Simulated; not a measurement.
## 1T-VSSe monolayer in a perpendicular field

What dipole does a perpendicular field induce in the 1T-VSSe monolayer? A positive field points along +c.

Calculated with an electronic-structure code; plane-wave DFT, PBE-D3(BJ), built-in PAW.

### 1. Set-up

The cell holds 3 atoms: 1 Se, 1 V and 1 S. Its edges and angles: a = 3.250 Å, b = 3.250 Å, c = 37.766 Å, α = 90.0°, β = 90.0°, γ = 120.0°. Vacuum lies along c.

### 2. Relaxation

The starting cell is a guess, so the in-plane lattice and the atoms are relaxed first, with the slab cut off from its images along the normal.

Input file input.yaml:

```yaml
crystal:
  lattice:
    - [3.25, 0.0, 0.0]
    - [-1.625, 2.8145825623, 0.0]
    - [0.0, 0.0, 37.7660927913]
  atoms:
    - { symbol: Se, position: [0.6666666667, 0.3333333333, 0.4554349875] }
    - { symbol: V, position: [0.0, 0.0, 0.5029758306], spin: 1.0 }
    - { symbol: S, position: [0.3333333333, 0.6666666667, 0.5445650125] }
  periodic: [true, true, false]
magnetization:
  spin_polarized: true
kpoints:
  mp_grid: { grid: [12, 12, 1] }
hamiltonian:
  xc: pbe
  dispersion: d3bj
scf:
  occupations: { method: fermi_dirac, width: 0.05 }
  convergence: { dr2_threshold: 1.0e-09 }
relax:
  f_tol: 0.004
  max_steps: 90
  cell: {}
output:
  write_potential: true
  write_density: true
  volumetric_format: npy
```

On the command line:

```bash
> dft run input.yaml --threads 4 --pin off --max-ram 6144MiB --backend cpu --events-out ev --progress --plain --runs-dir out
```

Numbers of over 12 decimals in the logs are rounded to 6 here.

The log of the run:

```text
Warning: relax.cell: scf.convergence.dr2_threshold = 1e-9 eV is looser than the 1.6792382221e-10 eV advised for a relaxation that steers and ends on the stress (1e-10 eV for each atom of the cell: 3, times the square of relax.cell.stress_2d_tol = 0.05 N/m over 13.4 Å (the atoms' height at the walk's start and 5 Å past either face), 3.741e-2 GPa, over a crystal's default 0.05). What an SCF threshold leaves in a stress goes as its square root, and in the free energy as the threshold itself, and one threshold admits the most on a small cell: [figures from the program's tests cut] Set scf.convergence.dr2_threshold to 1.6792382221e-10 eV or tighter. [rest of the remark cut]
Engine: dft, x86_64-unknown-linux-gnu
Pseudopotentials: kind: paw
Pseudopotential: Se, paw, valence charge 16, recommended cutoff 420 eV (normal), Se.paw
Pseudopotential: V, paw, valence charge 13, recommended cutoff 420 eV (normal), V.paw
Pseudopotential: S, paw, valence charge 6, recommended cutoff 420 eV (normal), S.paw
Functional definition: PBE
  parameter kappa = 0.804
  parameter beta = 0.066725
  exchange = pbe_x(kappa = kappa, mu = beta*pi^2/3)
  correlation = pbe_c(beta = beta)
Crystal: 3 atoms, lattice volume = 345.461 Å³
Basis set: ecut = 420 eV, 6895 PW (Γ), exchange–correlation on 48×48×512 points (8 copies of the dense FFT grid, shifted against one another)
Bands: 22, of which v1, the nominal top of the filled ones, is band 18 counted from 1 (17 counted from 0)
Symmetry: 6 space group operations
Space group: P3m1 (ITA 156), of the structure as read, at distance tolerance 7.0e-5 Å
Magnetic group: BNS 156.49 (UNI 1279), of the structure as read, at distance tolerance 7.0e-5 Å
k-points: 19 of 144 (time reversal used)
Non-local potential: Se, projectors of the file, l = 0: 2, l = 1: 2, l = 2: 3, l = 3: 1
Non-local potential: V, projectors of the file, l = 0: 3, l = 1: 2, l = 2: 3, l = 3: 1
Non-local potential: S, projectors of the file, l = 0: 2, l = 1: 2, l = 2: 2
PAW form: soft (Blöchl's): semilocal exchange-correlation on the pseudo side does not see the compensation charge
PAW one-centre angular grid: Se, 590 points (default); XC on 64 Gauss nodes
PAW one-centre angular grid: V, 590 points (default); XC on 64 Gauss nodes
PAW one-centre angular grid: S, 110 points (default); XC on 64 Gauss nodes
Initial density: superposition of atomic densities (neutral atoms: chi_scale 0, normalization atom)
Starting moments: Σ|m| = 1 μB on 1 of 3 sites
Initial wavefunctions: pseudopotential atomic-orbital guess
Functional: x = pbe(κ = 0.804, μ = 0.219515), c = pbe(β = 0.066725)
SCF iter   1: F=—  HF=-9287.271590 eV  |F-HF|=—  |Δ(HF+E_count)|=         —  Δρ=1.27e-2 (↑1.27e-2 ↓9.22e-3)  dr2=2.52e0  dr2_m=3.63e-2  M=0.716 μB ∫|m|=0.958 μB  β_m=0.30  ethr=3.10e-3  ⟨swp⟩=14.7  Hψ=6368  notcnv=0
Mixer restart at iter 1: flushing history
preconditioner: auto → LDOS  [metal: Δε(μ)=0.043 eV  Ē_g=7.219 eV  σ=0.050 eV  W_gap=0.21  n_scr=22 (ndim 8)  ℏωp=8.2 eV  f_vac=0.801  D(μ)=1.16/eV (n_scr^D=8)]
spin=Collinear: LDOS preconditioning applied to the charge; magnetization (m = ρ↑ − ρ↓) channel mixes plain (no charge-response kernel on spin).
SCF iter   2: F=—  HF=-9286.607987 eV  |F-HF|=—  |Δ(HF+E_count)|=   6.64e-1  Δρ=6.77e-3 (↑6.77e-3 ↓5.20e-3)  dr2=5.54e-1  dr2_m=1.43e-2  M=0.721 μB ∫|m|=0.978 μB  β_m=0.41  ethr=3.10e-3  ⟨swp⟩=2.9  Hψ=1647  notcnv=0
SCF iter   3: F=—  HF=-9286.479697 eV  |F-HF|=—  |Δ(HF+E_count)|=   1.28e-1  Δρ=2.16e-3 (↑1.95e-3 ↓2.16e-3)  dr2=2.87e-2  dr2_m=2.45e-3  M=0.723 μB ∫|m|=0.992 μB  β_m=0.65  ethr=1.58e-3  ⟨swp⟩=3.4  Hψ=1849  notcnv=0
SCF iter   4: F=—  HF=-9286.508232 eV  |F-HF|=—  |Δ(HF+E_count)|=         —  Δρ=1.34e-3 (↑1.34e-3 ↓4.73e-4)  dr2=9.69e-3  dr2_m=1.23e-3  M=0.705 μB ∫|m|=0.959 μB  β_m=0.65  ethr=8.21e-5  ⟨swp⟩=3.1  Hψ=1929  notcnv=0
SCF iter   5: F=—  HF=-9286.507042 eV  |F-HF|=—  |Δ(HF+E_count)|=         —  Δρ=1.84e-4 (↑1.43e-4 ↓1.84e-4)  dr2=2.20e-4  dr2_m=1.20e-5  M=0.714 μB ∫|m|=0.975 μB  β_m=0.65  ethr=2.77e-5  ⟨swp⟩=2.7  Hψ=1533  notcnv=0
SCF iter   6: F=—  HF=-9286.507187 eV  |F-HF|=—  |Δ(HF+E_count)|=   1.45e-4  Δρ=8.66e-5 (↑7.78e-5 ↓8.66e-5)  dr2=8.65e-5  dr2_m=5.37e-6  M=0.715 μB ∫|m|=0.975 μB  β_m=0.72  ethr=6.28e-7  ⟨swp⟩=3.4  Hψ=1856  notcnv=0
SCF iter   7: F=—  HF=-9286.507227 eV  |F-HF|=—  |Δ(HF+E_count)|=   3.99e-5  Δρ=3.36e-5 (↑2.14e-5 ↓3.36e-5)  dr2=3.42e-6  dr2_m=1.28e-6  M=0.715 μB ∫|m|=0.975 μB  β_m=0.80  ethr=2.47e-7  ⟨swp⟩=3.2  Hψ=1599  notcnv=0
SCF iter   8: F=—  HF=-9286.507236 eV  |F-HF|=—  |Δ(HF+E_count)|=   9.40e-6  Δρ=1.56e-5 (↑7.28e-6 ↓1.56e-5)  dr2=1.54e-6  dr2_m=3.17e-7  M=0.716 μB ∫|m|=0.976 μB  β_m=0.76  ethr=9.77e-9  ⟨swp⟩=3.4  Hψ=1880  notcnv=0
SCF iter   9: F=—  HF=-9286.507237 eV  |F-HF|=—  |Δ(HF+E_count)|=   4.33e-7  Δρ=9.83e-6 (↑4.95e-6 ↓9.83e-6)  dr2=5.41e-7  dr2_m=1.49e-7  M=0.716 μB ∫|m|=0.977 μB  β_m=0.88  ethr=4.39e-9  ⟨swp⟩=2.4  Hψ=1317  notcnv=0
SCF iter  10: F=—  HF=-9286.507237 eV  |F-HF|=—  |Δ(HF+E_count)|=   5.61e-8  Δρ=3.54e-6 (↑2.84e-6 ↓3.54e-6)  dr2=1.55e-7  dr2_m=1.78e-8  M=0.716 μB ∫|m|=0.977 μB  β_m=0.82  ethr=1.55e-9  ⟨swp⟩=3.1  Hψ=1483  notcnv=0
SCF iter  11: F=—  HF=-9286.507237 eV  |F-HF|=—  |Δ(HF+E_count)|=   2.79e-9  Δρ=1.33e-6 (↑1.33e-6 ↓9.45e-7)  dr2=3.24e-8  dr2_m=3.42e-10  M=0.716 μB ∫|m|=0.977 μB  β_m=0.81  ethr=4.44e-10  ⟨swp⟩=3.1  Hψ=1547  notcnv=0
SCF iter  12: F=—  HF=-9286.507237 eV  |F-HF|=—  |Δ(HF+E_count)|=   2.60e-8  Δρ=3.12e-7 (↑3.12e-7 ↓2.24e-7)  dr2=1.06e-9  dr2_m=1.80e-10  M=0.716 μB ∫|m|=0.977 μB  β_m=0.77  ethr=9.27e-11  ⟨swp⟩=3.1  Hψ=1549  notcnv=0
SCF iter  13: F=-9286.507237 eV  HF=-9286.507237 eV  |F-HF|=3.24e-10  |Δ(HF+E_count)|=   1.38e-9  Δρ=9.61e-8 (↑9.61e-8 ↓5.12e-8)  dr2=2.19e-10  dr2_m=5.96e-12  M=0.716 μB ∫|m|=0.977 μB  ethr=2.86e-12  ⟨swp⟩=8.0  Hψ=5687  notcnv=0
SCF 1 converged in 13 iterations: F = -9286.507237 eV  dr2 = 2.19e-10
  greatest PAW one-centre occupation: 1.000 electrons in one spin orbital (limit 2), on the Se atom at site 0 (counted from 0), in its partial waves of l = 2
relax step   1: F+E_penalty+E_count = -9286.50723693 eV  Δ(F+E_penalty+E_count) = +0.000e0 eV  max|allowed force component| = 1.998e0 eV/Å  Δτ_max = 0.0000 Å  P = -4.339 N/m  Ω = 345.461 Å³  fix = [c, alpha, beta]  reactions: c -0.000 N/m  (13 SCF iters, accepted)
Crystal: 3 atoms, lattice volume = 345.448 Å³
Initial density: handed on by an earlier stage of this run
Starting moments: Σ|m| = 1 μB on 1 of 3 sites; this step starts from the density that it was given
Initial wavefunctions: those handed on with the density
[...]
SCF iter   6: F=—  HF=-9286.832756 eV  |F-HF|=—  |Δ(HF+E_count)|=   9.31e-7  Δρ=1.25e-5 (↑1.25e-5 ↓1.02e-5)  dr2=1.75e-7  dr2_m=3.76e-7  M=0.572 μB ∫|m|=0.738 μB  β_m=0.92  ethr=9.88e-10  ⟨swp⟩=3.1  Hψ=1838  notcnv=0
SCF iter   7: F=—  HF=-9286.832756 eV  |F-HF|=—  |Δ(HF+E_count)|=   3.90e-8  Δρ=3.77e-6 (↑2.93e-6 ↓3.77e-6)  dr2=1.23e-7  dr2_m=1.36e-8  M=0.572 μB ∫|m|=0.739 μB  β_m=0.85  ethr=4.99e-10  ⟨swp⟩=2.9  Hψ=1735  notcnv=0
SCF iter   8: F=—  HF=-9286.832756 eV  |F-HF|=—  |Δ(HF+E_count)|=   1.27e-8  Δρ=1.31e-6 (↑1.31e-6 ↓1.09e-6)  dr2=1.05e-8  dr2_m=2.73e-9  M=0.573 μB ∫|m|=0.739 μB  β_m=0.82  ethr=3.52e-10  ⟨swp⟩=3.0  Hψ=1600  notcnv=0
SCF iter   9: F=—  HF=-9286.832757 eV  |F-HF|=—  |Δ(HF+E_count)|=   2.52e-8  Δρ=2.50e-7 (↑2.50e-7 ↓2.50e-7)  dr2=5.57e-10  dr2_m=1.29e-10  M=0.573 μB ∫|m|=0.739 μB  β_m=0.83  ethr=3.00e-11  ⟨swp⟩=2.9  Hψ=1726  notcnv=0
SCF iter  10: F=-9286.832757 eV  HF=-9286.832757 eV  |F-HF|=9.84e-10  |Δ(HF+E_count)|=   1.56e-9  Δρ=1.19e-7 (↑8.73e-8 ↓1.19e-7)  dr2=3.25e-10  dr2_m=1.38e-11  M=0.573 μB ∫|m|=0.739 μB  ethr=1.59e-12  ⟨swp⟩=8.4  Hψ=6107  notcnv=0
SCF 3 converged in 10 iterations: F = -9286.832757 eV  dr2 = 3.25e-10
relax step   3: F+E_penalty+E_count = -9286.83275651 eV  Δ(F+E_penalty+E_count) = -2.095e-2 eV  max|allowed force component| = 1.355e-1 eV/Å  Δτ_max = 0.0431 Å  P = -0.473 N/m  Ω = 341.742 Å³  energy of the carried Pulay correction = +8.286e-5 eV  fix = [c, alpha, beta]  reactions: c -0.000 N/m  (10 SCF iters, accepted)
[...]
relax step   4: F+E_penalty+E_count = -9286.83403594 eV  Δ(F+E_penalty+E_count) = -1.279e-3 eV  max|allowed force component| = 1.738e-2 eV/Å  Δτ_max = 0.0050 Å  P = -0.051 N/m  Ω = 340.063 Å³  energy of the carried Pulay correction = +1.206e-4 eV  fix = [c, alpha, beta]  reactions: c -0.000 N/m  (9 SCF iters, accepted)
[...]
relax step   5: F+E_penalty+E_count = -9286.83406430 eV  Δ(F+E_penalty+E_count) = -2.836e-5 eV  max|allowed force component| = 8.203e-3 eV/Å  Δτ_max = 0.0005 Å  P = -0.019 N/m  Ω = 339.818 Å³  energy of the carried Pulay correction = +1.261e-4 eV  fix = [c, alpha, beta]  reactions: c -0.000 N/m  (7 SCF iters, accepted)
[...]
relax step   6: F+E_penalty+E_count = -9286.83407386 eV  Δ(F+E_penalty+E_count) = -9.552e-6 eV  max|allowed force component| = 6.948e-4 eV/Å  Δτ_max = 0.0005 Å  P = -0.002 N/m  Ω = 339.649 Å³  energy of the carried Pulay correction = +1.299e-4 eV  fix = [c, alpha, beta]  reactions: c -0.000 N/m  (7 SCF iters, accepted)
Initial wavefunctions: pseudopotential atomic-orbital guess (no wavefunctions were taken with the density)
iter 1 solved again at ethr=7.94e-8 eV; its pass at ethr=3.10e-3 eV (dr2=2.78e-5 eV) is discarded
SCF iter   1: F=—  HF=-9286.833916 eV  |F-HF|=—  |Δ(HF+E_count)|=         —  Δρ=4.16e-6 (↑4.16e-6 ↓4.01e-6)  dr2=1.18e-7  dr2_m=2.00e-9  M=0.542 μB ∫|m|=0.697 μB  β_m=0.65  ethr=7.94e-8  ⟨swp⟩=6.2  Hψ=9866  notcnv=0
spin=Collinear: LDOS preconditioning applied to the charge; magnetization (m = ρ↑ − ρ↓) channel mixes plain (no charge-response kernel on spin).
SCF iter   2: F=—  HF=-9286.833923 eV  |F-HF|=—  |Δ(HF+E_count)|=   7.50e-6  Δρ=2.52e-6 (↑2.52e-6 ↓1.77e-6)  dr2=4.76e-8  dr2_m=1.08e-9  M=0.542 μB ∫|m|=0.697 μB  β_m=0.54  ethr=3.37e-10  ⟨swp⟩=3.7  Hψ=1958  notcnv=0
SCF iter   3: F=—  HF=-9286.833923 eV  |F-HF|=—  |Δ(HF+E_count)|=   5.42e-9  Δρ=6.78e-7 (↑6.78e-7 ↓5.96e-7)  dr2=4.36e-9  dr2_m=3.40e-11  M=0.542 μB ∫|m|=0.697 μB  β_m=0.59  ethr=1.36e-10  ⟨swp⟩=2.6  Hψ=1211  notcnv=0
SCF iter   4: F=-9286.833923 eV  HF=-9286.833923 eV  |F-HF|=1.43e-8  |Δ(HF+E_count)|=   2.94e-8  Δρ=2.52e-7 (↑2.52e-7 ↓2.01e-7)  dr2=5.74e-10  dr2_m=4.04e-12  M=0.542 μB ∫|m|=0.697 μB  ethr=2.86e-12  ⟨swp⟩=11.3  Hψ=6815  notcnv=0
SCF 7 converged in 4 iterations: F = -9286.833923 eV  dr2 = 5.74e-10
relax step   7: F+E_penalty+E_count = -9286.83392310 eV  Δ(F+E_penalty+E_count) = +1.508e-4 eV  max|allowed force component| = 7.910e-4 eV/Å  Δτ_max = 0.0000 Å  P = +0.001 N/m  Ω = 339.649 Å³  fix = [c, alpha, beta]  reactions: c +0.000 N/m  stress off target by 6.24e-4 N/m on what of the cell is left free  SCF on the basis re-selected at this cell (its energy is not comparable with the rows above)  (4 SCF iters)
basis re-selected at this cell: Δ(F+E_penalty+E_count) = +1.508e-4 eV, ΔP = +0.003 N/m vs the last step (what re-selecting the basis moved, of the pressure what is left beyond the Pulay correction that the steps carried, after the strain that the cell walked since its last selection, with what the two solves' SCF thresholds leave and, on support functions, any second-order correction that the steps lacked; it is no m [...]
WARN: The output density's exchange-correlation potential varies sharply where the density is thin. Do not read a vacuum level from v_tot or v_xc, or from such a field of the output density. On a cell that repeats whose density bears no net charge and no dipole along the vacuum's axis use v_es (v_loc + v_h of the components); under efield.dipole_correction with no amplitude use v_es + v_field, which holds any externa [...]
SCF converged after 4 iterations
Magnetization: 0.5420 μB (17.7710 up, 17.2290 down)
Absolute magnetization: 0.6942 μB (∫|ρ↑−ρ↓|, with the PAW one-centre terms)
Spin contamination: 0.0147 ħ² per cell (⟨S²⟩ above its minimum at these occupations)
Per-site moments (μB) at R_I (Å): [(-0.037003, 1.024989), (0.479730, 0.962696), (-0.00507167, 0.962696)]
Free energy (F): -9286.833923 eV
Harris-Foulkes:  -9286.833923 eV  (|F-HF|=1.43e-8)
Internal energy: -9286.816939 eV  (E = F + TS)
E sigma→0 (E₀):  -9286.825431 eV
Entropy (-TS):   -0.016984 eV (-5.661 meV/atom)
Fermi energy:    -5.170606 eV
--- Per-component energies (eV) ---
  E_band       = -1110.364331
  E_kinetic    = 562.191647
  E_local      = -102289.759976  (includes V_loc(G=0)·N_el)
  E_nonlocal   = -613.344333
  E_hartree    = 50782.658559
  E_xc         = -332.318118
  E_vxc        = -351.707620  (∫ρ·V_xc dr)
  E_paw        = -3623.914311  (= ΣΔE_a)
  E_vpaw       = 16.937701  (= ΣTr[D̂ρ^β])
  E_aug_tail   = -0.000332  (compensation charges beyond the density's cutoff)
  E_ewald      = 46228.608553
  E_disp       = -0.938628  (pairwise vdW)
  E_smearing   = -0.016984  (= −TS)
  E_closure    = 0.000000  (closes the sum)
  Σ components = -9286.833923   (vs F -9286.833923, Δ=0.00e0)
--- Forces (eV/Å), atoms counted from 1 ---
  atom   1  Se    -0.00000000     0.00000000    -0.00010757
  atom   2  V      0.00000000    -0.00000000    -0.00068223
  atom   3  S     -0.00000000    -0.00000000     0.00079157
  max |Σ_I F_I| component: 1.78e-6 eV/Å
--- 2D stress c σ (N/m, compression-positive) ---
        0.000624      -0.000000       0.000000
       -0.000000       0.000624       0.000000
        0.000000       0.000000       0.000000
  P = ½ c Tr σ = 0.0006 N/m
--- Band table (eV; the first three rows and the last of 38) ---
  k-point 0 ↑: bands = [... 14 lower, -7.5138, -5.5152, -5.5152, -5.2609, -4.2904, -4.2904, -1.7615, -1.7615]
  k-point 1 ↑: bands = [... 14 lower, -7.1594, -5.8909, -5.7086, -5.3496, -4.3477, -4.1678, -2.2116, -1.8612]
  k-point 2 ↑: bands = [... 14 lower, -7.1519, -6.7684, -6.0444, -5.4736, -4.3733, -4.0412, -2.8389, -2.0363]
  k-point 18 ↓: bands = [... 14 lower, -8.6294, -8.0140, -7.9761, -4.0445, -3.9943, -3.9563, -2.4998, -2.2536]
  the weakly bound empty levels are not read free of the cell's end (no_gap_told)
--- Relaxed structure (6 steps of the walk, 6 accepted, 1 SCFs on fresh bases) ---
  F+E_penalty+E_count = -9286.83392310 eV   max|allowed force component| = 7.910e-4 eV/Å   (the final SCF, on the basis selected at the relaxed cell)
  cell:  # Å, volume = 339.6494 Å³
    - [3.222546, 0, 0]
    - [-1.611273, 2.790807, 0]
    - [0, 0, 37.7660927913]
  atoms:
    - { symbol: Se, position: [0.666667, 0.333333, 0.459482] }
    - { symbol: V, position: [2.0267701604288565e-19, 0, 0.503094] }
    - { symbol: S, position: [0.333333, 0.666667, 0.540400] }
```

It took 38 s on 4 threads of Intel Xeon Platinum 8488C (Sapphire Rapids), shared host; peak memory 0.86 GiB.

Step by step:

```csv
step,energy less that of the first step (eV),largest force component (eV/Å),volume (Å³)
1,0.0000,1.9980,345.46
2,-0.3046,0.6955,345.45
3,-0.3255,0.1355,341.74
4,-0.3268,0.0174,340.06
5,-0.3268,0.0082,339.82
6,-0.3268,0.0007,339.65
7*,-0.3267,0.0008,339.65
```

Relaxation steps marked * repeat the geometry before them on a plane-wave basis chosen anew for their cell, so energy and pressure can jump there.

The run keeps the 6 symmetry operations that it works with, so distortions that break them were not tested.

```csv
cell as run,before,after,change
a (Å),3.250,3.223,-0.8 %
b (Å),3.250,3.223,-0.8 %
```

The atoms that moved most (Å, along periodic axes as changes of fractional coordinates times the final cell, across vacuum about the mean position):

```csv
atom,dx,dy,dz,length
S3,0.000,0.000,-0.157,0.157
Se1,0.000,0.000,0.153,0.153
```

The relaxed structure:

```cif
data_structure
_symmetry_space_group_name_H-M 'P 1'
_symmetry_Int_Tables_number 1
_cell_length_a 3.2225
_cell_length_b 3.2225
_cell_length_c 37.7661
_cell_angle_alpha 90.000
_cell_angle_beta 90.000
_cell_angle_gamma 120.000
_cell_volume 339.65
loop_
_atom_site_label
_atom_site_type_symbol
_atom_site_fract_x
_atom_site_fract_y
_atom_site_fract_z
_atom_site_occupancy
Se1 Se 0.66667 0.33333 0.45948 1
V2 V 0.00000 0.00000 0.50309 1
S3 S 0.33333 0.66667 0.54040 1
```

This step gave:

* energy at zero smearing: -9286.8254 eV
* total moment: 0.5420 μB
* site moments: -0.03700, 0.4797, -0.005072 μB

Site moment by atom:

```csv
atom,site moment (μB)
Se1,-0.037
V2,0.480
S3,-0.005
```

The lattice constant a goes from 3.250 to 3.223 Å.

(Continued in part 2 of 3.)

[Logs are printed without paths, hosts, clocks, repeated set-up lines and the standing remarks that a program may print on its own settings, such as how far it seeks lower states.]

[Hosts, paths, dates, database ids (printed as entryN), source tags and the programs' standing remarks are cut or masked in the printed files.]

[Maps of the electrostatic potential energy from the program leave out the sawtooth potential of an applied field or a dipole correction, so their vacuum need not be flat; planar profiles and work functions include it.]
